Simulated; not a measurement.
Consider VF3 (honeycomb trihalide sheet).

The cell holds 8 atoms: 2 V and 6 F. Cell: a = 4.573 Å, b = 4.573 Å, c = 28.224 Å, α = 90.0°, β = 90.0°, γ = 120.0°. Vacuum lies along c.

```xyz
8
Lattice="3.7336 -1.8668 -1.8668 -1.8668 3.7336 -1.8668 16.2951 16.2951 16.2951" Properties=species:S:1:pos:R:3
V     5.2574    7.1241    3.3906
V     7.1241    5.2574    3.3906
F     7.1207    5.2954    5.2954
F     5.2954    7.1207    5.2954
F     7.1622    7.1622    3.3871
F     7.1276    3.3525    3.3525
F     3.3525    7.1276    3.3525
F     5.2193    5.2193    3.3940
```

The structure was relaxed with LDA. The structure was generated from a model, not taken from a measurement. The runs that relaxed it are not among those shown. The program's search for lower electronic states was switched off, so nothing shows that the state found is the lowest. PAW set soft_2, made with PBE.

A constrained-RPA run (non-magnetic LDA; V t2g, bands v2 to c4, 6×6×1 mesh, medium accuracy) builds 6 functions on bands 2.0 eV wide, with 4.0 electrons in the window. The bare on-site interaction is 17.9 eV and the bare J 0.64 eV.

**Question.** What U and J survive the screening?

On the V t2g shell, U = 7.20 eV (40 % of the bare value), U′ = 6.17 eV, J = 0.49 eV.

The parent state is non-magnetic and the interaction static (zero frequency); U depends on the window and the orbitals, so it belongs to this model alone.

Measured cost: 21 min on 4 threads of Arm Neoverse V1, shared host (SCF and constrained RPA, LDA, VF3, 8 atoms, k-mesh 6×6×1, cutoff 420 eV, screening k-mesh 6×6×1).

[Paths, hosts, dates, memory and timing lines, banners, echoed tables and standing remarks are left out of the program output.]

[Logs are printed without paths, hosts, clocks, repeated set-up lines and the standing remarks that a program may print on its own settings, such as how far it seeks lower states.]

[Runs of the session that timed out or met a known fault of the program may be left out.]

[Hosts, paths, dates, database ids (printed as entryN), source tags and the programs' standing remarks are cut or masked in the printed files.]
